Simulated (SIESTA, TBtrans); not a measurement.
# Transport through 13 atomic layers of GaAs(001), As-terminated, between Fe(100) leads (relaxed at zero bias, lead layers held), part 4 of 4

A study of how the conductance of 13 atomic layers of GaAs(001), As-terminated, between Fe(100) leads (relaxed at zero bias, lead layers held) changes with the level of theory. The current runs along the third cell vector; the first and last atoms are layers of the leads.

SIESTA 5.4.2 and TBtrans 5.4.2; PBE, numerical atomic orbitals (DZP), PseudoDojo norm-conserving files converted to PSML; other levels are named step by step (the session's first sound run).

So far, conductance (G₀): step 5 (transmission at zero bias, case PBE, DZP, periodic) 0.0370.

**6. Self-consistent junction, 0 V, case basis SZP (continued)**

Level of this step: PBE, numerical atomic orbitals (SZP), PseudoDojo norm-conserving files converted to PSML; periodic run of the junction (SIESTA).

Mulliken moment by element, in μB:

```csv
element,atoms,mean,spread (r.m.s.),least,largest
Fe,34,2.21,0.15,2.10,2.63
As,7,-0.02,0.06,-0.11,0.02
Ga,6,0.00,0.01,-0.01,0.01
```

The atoms farthest from the mean of their element:

```csv
atom,"x, y, z (Å)",Mulliken moment (μB)
Fe31,"0.00, 2.00, 31.41",2.63
Fe15,"2.00, 0.00, 10.59",2.61
Fe16,"0.00, 2.00, 10.65",2.58
Fe30,"2.00, 0.00, 31.36",2.58
Fe37,"2.00, 2.00, 35.64",2.10
Fe10,"2.00, 2.00, 6.37",2.11
Fe33,"2.00, 2.00, 32.82",2.31
Fe14,"2.00, 2.00, 9.19",2.31
```

The largest force on an atom between the electrode layers is 0.37 eV/Å.

**7. Transmission at zero bias, case basis SZP**

This step: PBE, numerical atomic orbitals (SZP), PseudoDojo norm-conserving files converted to PSML; Hamiltonian of the periodic cell between leads' self-energies (TBtrans 5.4.2).

TBT.fdf

```
TS.Voltage 0 eV
TBT.HS DEV.TSHS
%block TBT.k
  8 0 0 0.0
  0 8 0 0.0
  0 0 1 0.0
%endblock TBT.k
%block TBT.Contour.line
  from -1.02 eV to 1.02 eV
  delta 0.04 eV
  method mid-rule
%endblock TBT.Contour.line
TBT.T.Bulk true
TBT.DOS.Gf true
TBT.T.Eig 3
TBT.Elecs.Eta 0.0001 eV
%include DEV.fdf
```

Run with:

```sh
OMP_NUM_THREADS=1 mpirun -n 8 tbtrans TBT.fdf > szp.tbt0.out
```

Log:

```text
[set-up: chosen lines alone; mixer, timer, moment and ruler lines and repeats of a warning are left out throughout]
                           *  WELCOME TO TBtrans  *
reinit: Reading from file TBT.fdf
reinit: System Label: DEV
tbt: Number of transport k-points = 34
tbt: Electronic temperature (reference)             =  300.0000 K
tbt: No applied bias
tbt:           >> Electrodes <<
tbt: >> Left
tbt:   Chemical shift                               =    0.000000 eV
tbt:   Electronic temperature                       =  300.000000 K
[...]
Right principal cell is perfect!
Region (23): [A]-device
  [ 13 -- 35 ]
  [ 1 -- 12 ]
  [ 13 -- 18 ]
  [ 36 -- 47 ]
  [ 28 -- 35 ]
Region (4): [TRI] device region
tbt: [memory] sum of electrode and sparse: 15.528 MB
tbt: Estimated file size of DEV.TBT_UP.nc: 4.176 MB
[...]
Currents (ensure entire Fermi function window):
Left -> Right, V [V] / I [A]:  0.00000     V /  0.00000     A
Left -> Right, V [V] / P [W]:  0.00000     V /  0.00000     W
[...]
tbt: Estimated file size of DEV.TBT_DN.nc: 4.176 MB
[...]
Currents (ensure entire Fermi function window):
Left -> Right, V [V] / I [A]:  0.00000     V /  0.00000     A
Left -> Right, V [V] / P [W]:  0.00000     V /  0.00000     W
```

Elapsed: 2.6 min, on 8 MPI ranks of Arm Neoverse V2, shared host; peak memory 0.56 GiB.

This step gave:

- transmission of spin up: 0.03252
- transmission of spin down: 0.01759
- open channels, spin up: 4.306
- open channels, spin down: 1.467
- conductance: 0.03403 G₀
- conductance per area: 1.65e13 S/m²

Each spin. Transmission against energy, zero at the Fermi level:

```csv
energy (eV),up,down
-1.000,0.0495,0.0478
-0.920,0.0292,0.0103
-0.880,0.0261,0.00318
-0.800,0.0280,0.00121
-0.720,0.0297,9.2e-4
-0.640,0.0282,8.7e-4
-0.600,0.0264,0.00120
-0.520,0.0259,0.00387
-0.440,0.0293,0.00325
-0.360,0.0284,0.00286
-0.320,0.0253,0.00312
-0.240,0.0242,0.00526
-0.160,0.0243,0.0135
-0.120,0.0248,0.0899
-0.040,0.0270,0.0474
0.000,0.0325,0.0176
0.040,0.0494,0.0344
0.120,0.0409,0.0298
0.160,0.0430,0.0815
0.240,0.0482,0.0246
0.320,0.0563,0.0110
0.360,0.0658,0.00932
0.440,0.0840,0.00990
0.520,0.101,0.0151
0.600,0.118,0.0412
0.640,0.127,0.0612
0.720,0.150,0.0196
0.800,0.176,0.0356
0.880,0.198,0.0898
0.920,0.208,0.0721
1.000,0.234,0.0836
```

The conductance is 0.0340 G0, 8.1 % under that of the case PBE, DZP, periodic. That is a thermal mean; T at the Fermi level itself gives 0.0251 G0, and T(E) is not smooth near it. The largest eigenchannels at the Fermi level pass 0.030, 0.018 and 0.0023 (means over the transverse mesh). Per area that is a resistance of 0.0607 Ω µm².

**8. Levels compared**

This step: transmission of one junction over levels of basis, functional and code, with cost (SIESTA post-processed).

The levels are set side by side. They share one geometry, unless a row names other leads, so they differ by the settings that each row names.

Times from shared hosts. All levels:

```csv
level,program,"T at E_F, sum over listed spins",conductance (G0),r.m.s. of T(E) from the first row,"core-minutes, all zero-bias steps"
"PBE, DZP, periodic",TBtrans,0.05958,0.03703,0,316.6
basis SZP,TBtrans,0.05011,0.03403,0.01845,155.5
```

1e-10 stands for smaller values and for energies where a level's lead has no channel. Table of transmission by energy, zero at the Fermi level:

```csv
energy (eV),"PBE, DZP, periodic",basis SZP
-1.000,0.0882,0.0973
-0.960,0.101,0.0786
-0.920,0.0652,0.0395
-0.800,0.0342,0.0292
-0.720,0.0336,0.0306
-0.600,0.0306,0.0276
-0.520,0.0326,0.0297
-0.440,0.0355,0.0325
-0.320,0.0311,0.0284
-0.240,0.0322,0.0294
-0.160,0.0579,0.0378
-0.080,0.102,0.0876
-0.040,0.0794,0.0744
0.000,0.0596,0.0501
0.040,0.0828,0.0838
0.160,0.0792,0.125
0.200,0.120,0.0766
0.240,0.103,0.0728
0.320,0.0896,0.0673
0.440,0.107,0.0939
0.520,0.134,0.116
0.600,0.174,0.159
0.680,0.235,0.215
0.720,0.191,0.169
0.800,0.259,0.211
0.920,0.315,0.280
1.000,0.321,0.317
```

**9. Results**

| Property | Result |
| --- | --- |
| conductance, PBE, DZP, periodic | 0.0370 G₀ |
| conductance, basis SZP | 0.0340 G₀ |
| largest force component left on a free atom in the relaxation shown, at its settings | 0.0743 eV/Å |

In words: The conductance is 0.0370 G0 by PBE, DZP, periodic and spans 0.0340 (basis SZP) to 0.0370 G0 (PBE, DZP, periodic) over the 2 levels of the ladder counted here; side tests aren't counted. So the choice hardly matters here. In the case PBE, DZP, periodic the junction passes 1.3 % of what the lead's channels allow. Its spin polarisation (up − down)/(up + down) at the Fermi level is 21 %, and it runs from -36 to 29 % within 0.08 eV. Among rungs that give a conductance the cost spans 156 to 317 core-minutes on shared hosts, where costs within about 30 % count as alike and the number of cycles enters too; among the ladder's rungs the cheapest within 10 % of the conductance by PBE, DZP, periodic is basis SZP, a match at the Fermi level that need not hold over the whole curve. In the case basis SZP T(E), summed over spins, doesn't run one way near the Fermi level; it lies from 0.050 to 0.088 within 0.08 eV. The transverse mesh and the energy step were not refined, so the conductance is not shown to be converged. The barrier is strained to the lead's lattice, with one termination and registry; semilocal functionals give it too small a gap. Of the session's 8 records, 1 is not shown: repeated electrode runs and relaxations, cycles of the same form as earlier ones, some side tests of settings, or summaries that rest on unsound runs.

[Logs are printed without paths, hosts, clocks, repeated set-up lines and the standing remarks that a program may print on its own settings, such as how far it seeks lower states.]

[Hosts, paths, dates, database ids (printed as entryN), source tags and the programs' standing remarks are cut or masked in the printed files.]

[The hand estimate by Mott's formula is printed only where it lies within 25 % of the full integral.]
